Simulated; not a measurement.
```xyz
13
Lattice="4.764 0.000 0.000 2.382 4.126 0.000 0.000 0.000 24.951" Properties=species:S:1:pos:R:3 subject="Simulated STM of Pd(111)-(√3×√3)R30°-F, hcp site" method="plane-wave DFT, LDA, built-in PAW; Tersoff-Hamann images (and 3 further levels or steps)" program="unnamed code" settings_of_one_run="cutoff 600 eV, 18×18×1 k-mesh, Fermi-Dirac occupations, smearing width 0.05 eV, surface Pd(111)-(√3×√3)R30°-F, hcp site, biases (-0.3, -1, -2, 0.3, 1, 2) V, heights (3, 4.5) Å, PAW set soft 2" cost="6 runs, 16 min in all on 4 threads of Arm Neoverse V2, shared host (the runs of this entry)" notes="This run has no spin polarisation although its electron count is odd. The program’s warnings: xc potential rough in thin density. The in-plane cell was held at the value typed in, not relaxed. Spin-orbit coupling is left out, which matters for the bands of elements this heavy." work_function="6.78 eV" filled_states_sample_bias_minus_0p3_v_setpoint_the_mean_density_at_3_a="corrugation 0.87 Å, highest over F" filled_states_sample_bias_minus_0p3_v_setpoint_the_mean_density_at_4p5_a="corrugation 0.51 Å, highest over F" filled_states_sample_bias_minus_1_v_setpoint_the_mean_density_at_3_a="corrugation 0.64 Å, highest over F" filled_states_sample_bias_minus_1_v_setpoint_the_mean_density_at_4p5_a="corrugation 0.38 Å, highest over F" filled_states_sample_bias_minus_2_v_setpoint_the_mean_density_at_3_a="corrugation 0.55 Å, highest over F" filled_states_sample_bias_minus_2_v_setpoint_the_mean_density_at_4p5_a="corrugation 0.35 Å, highest over F" empty_states_sample_bias_plus_0p3_v_setpoint_the_mean_density_at_3_a="corrugation 0.50 Å, highest over F" empty_states_sample_bias_plus_0p3_v_setpoint_the_mean_density_at_4p5_a="corrugation 0.25 Å, highest over F" empty_states_sample_bias_plus_1_v_setpoint_the_mean_density_at_3_a="corrugation 0.45 Å, highest over F" empty_states_sample_bias_plus_1_v_setpoint_the_mean_density_at_4p5_a="corrugation 0.25 Å, highest over F" empty_states_sample_bias_plus_2_v_setpoint_the_mean_density_at_3_a="corrugation 0.31 Å, highest over F" empty_states_sample_bias_plus_2_v_setpoint_the_mean_density_at_4p5_a="corrugation 0.16 Å, highest over F"
Pd    0.000    0.000    8.500
Pd    2.382    1.375    8.500
Pd    4.764    2.751    8.500
Pd    1.588    2.751   10.746
Pd    1.588    0.000   10.746
Pd    3.970    1.375   10.746
Pd    0.794    1.375   12.922
Pd    3.176    2.751   12.922
Pd    3.176    0.000   12.896
Pd    0.007    0.000   15.099
Pd    2.378    1.382   15.099
Pd    4.761    2.744   15.099
F     5.558    4.126   16.630
```

[Logs are printed without paths, hosts, clocks, repeated set-up lines and the standing remarks that a program may print on its own settings, such as how far it seeks lower states.]

[Hosts, paths, dates, database ids (printed as entryN), source tags and the programs' standing remarks are cut or masked in the printed files.]
